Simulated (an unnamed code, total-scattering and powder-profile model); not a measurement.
# Local structure from G(r)

The sample is crystalline Cu3HgS4. G(r) = 4πr[ρ(r) − ρ₀] is calculated in real space: each pair gives a Gaussian of variance (Ui + Uj)(1 − δ₂/r² + Qbroad²r²) and weight bi bj/⟨b⟩², damped by exp(−(Qdamp r)²/2) and cut at Qmax. Settings: neutron weights, Uiso Hg 0.0078, Cu 0.0106, S 0.0125 Å², Qmax 35 Å⁻¹, Qdamp 0.006 Å⁻¹, Qbroad 0.017 Å⁻¹, δ₂ 2 Å², r up to 12.0 Å.

```
r (Å)  G (Å⁻²)
 1.00    -0.64
 1.20    -0.77
 1.40    -0.90
 1.60    -1.02
 1.80    -1.15
 2.00    -1.10
 2.20     0.85
 2.40     0.85
 2.60    -0.42
 2.80    -1.68
 3.00    -1.92
 3.20    -2.01
 3.40    -1.88
 3.60     0.80
 3.80     8.96
 4.00     1.95
 4.20    -0.91
 4.40     1.22
 4.60     0.52
 4.80    -2.29
 5.00    -3.10
 5.20    -1.84
 5.40     1.09
 5.60    -0.98
 5.80    -0.41
 6.00    -1.66
 6.20    -3.04
 6.40     0.21
 6.60     8.84
 6.80     2.58
 7.00    -0.90
 7.20    -2.12
 7.40    -2.81
 7.60     1.75
 7.80     0.46
 8.00    -0.07
 8.20    -1.78
 8.40     1.23
 8.60     3.87
 8.80    -1.63
 9.00    -4.09
 9.20    -3.41
 9.40    -1.07
 9.60    -1.75
 9.80    -1.30
10.00     8.12
10.20     9.70
10.40     0.36
10.60    -3.26
10.80    -3.48
11.00    -4.66
11.20    -3.40
11.40     4.33
11.60     2.07
11.80    -2.50
12.00     1.50
```

Q: Which pairs make the first peaks, at what distances and how many?

| maximum (Å) | G (Å⁻²) | heaviest pairs near it |
| --- | --- | --- |
| 2.29 | 1.5 | Cu–S 2.279 Å, 4 per Cu on average |
| 3.82 | 9.0 | Hg–Cu 3.815 Å, 12 per Hg on average; Cu–Cu 3.815 Å, 8 per Cu on average |

Weights bi bj/⟨b⟩² an atom pair: Hg–Hg 4.62, Hg–Cu 2.81, Hg–S 1.04, Cu–Cu 1.71, Cu–S 0.63, S–S 0.23.

Further pairs under 3.3 Å, not among the heaviest above: Hg–S 2.533 Å, 4 per Hg.

Below the shortest distance G follows −4πρ₀r with ρ₀ = 0.0509 Å⁻³, a slope of -0.640 Å⁻³. The cut at Qmax adds ripples of period 2π/Qmax = 0.18 Å.

The structure:

Space group P-43m (no. 215), a = 5.3959 Å.

```csv
site,atom,x,y,z
1a,Hg,0,0,0
3c,Cu,1/2,0,1/2
4e,S,0.2710,0.2710,0.2710
```

The structure is made up (other elements in a known structure type) and was relaxed with DFT (PBE) in that symmetry; it need not be stable.

Run time: 37 s on 4 threads of Arm Neoverse V1, shared host (unnamed code, cell relaxation, PBE, spin-polarised, Cu3HgS4, 8 atoms, k-mesh 5×5×5, cutoff 420 eV).

[Logs are printed without paths, hosts, clocks, repeated set-up lines and the standing remarks that a program may print on its own settings, such as how far it seeks lower states.]

[A formula made up here can match a known compound.]
